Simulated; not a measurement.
Entries from a set of simulations; values are calculated unless marked as measured.

### SiGe2 (model cell, started as antifluorite): relaxing the cell for a phonon run

Symmetry: Fm-3m, No. 225, cubic system. Conventional cell: a = 6.120 Å, b = 6.120 Å, c = 6.120 Å, α = 90.00°, β = 90.00°, γ = 90.00°. Si has 8 Ge at 2.65 Å nearest. Nearest to Ge lie 4 Si at 2.65 Å. Farther neighbours are not listed.

```xyz
3
Lattice="0.0000 3.0598 3.0598 3.0598 0.0000 3.0598 3.0598 3.0598 0.0000" Properties=species:S:1:pos:R:3 pbc="T T T"
Si    0.0000    0.0000    0.0000
Ge    1.5299    1.5299    1.5299
Ge    4.5897    4.5897    4.5897
```

| Quantity | Value |
| --- | --- |
| method | DFT PBEsol, scalar-relativistic, plane waves, PAW |
| program | unnamed code |
| settings of one run | cutoff 420 eV, 12×12×12 k-mesh, Methfessel-Paxton occupations, smearing width 0.2 eV |
| cost | 4 runs, 7.4 s in all on 8 threads of Arm Neoverse V2, shared host (the runs of this entry) |
| notes | The structure was built from a prototype and need not be the compound’s stable phase. The starting cell was built on a prototype and not taken from a measurement, so the phase need not exist. |
| space group after relaxation (within 0.01 Å) | Fm-3m |
| lattice constant a | 6.120 Å |
| lattice constant b | 6.120 Å |
| lattice constant c | 6.120 Å |
| volume per atom | 19.1 Å³ |

The forces vanish by symmetry and the pressure is -0.006 GPa, within the tolerances set. The cell now holds 19.10 Å³/atom. The relaxation keeps the symmetry of its start, so it says nothing on stability against lower symmetry.

[Logs are printed without paths, hosts, clocks, repeated set-up lines and the standing remarks that a program may print on its own settings, such as how far it seeks lower states.]

[Hosts, paths, dates, database ids (printed as entryN), source tags and the programs' standing remarks are cut or masked in the printed files.]
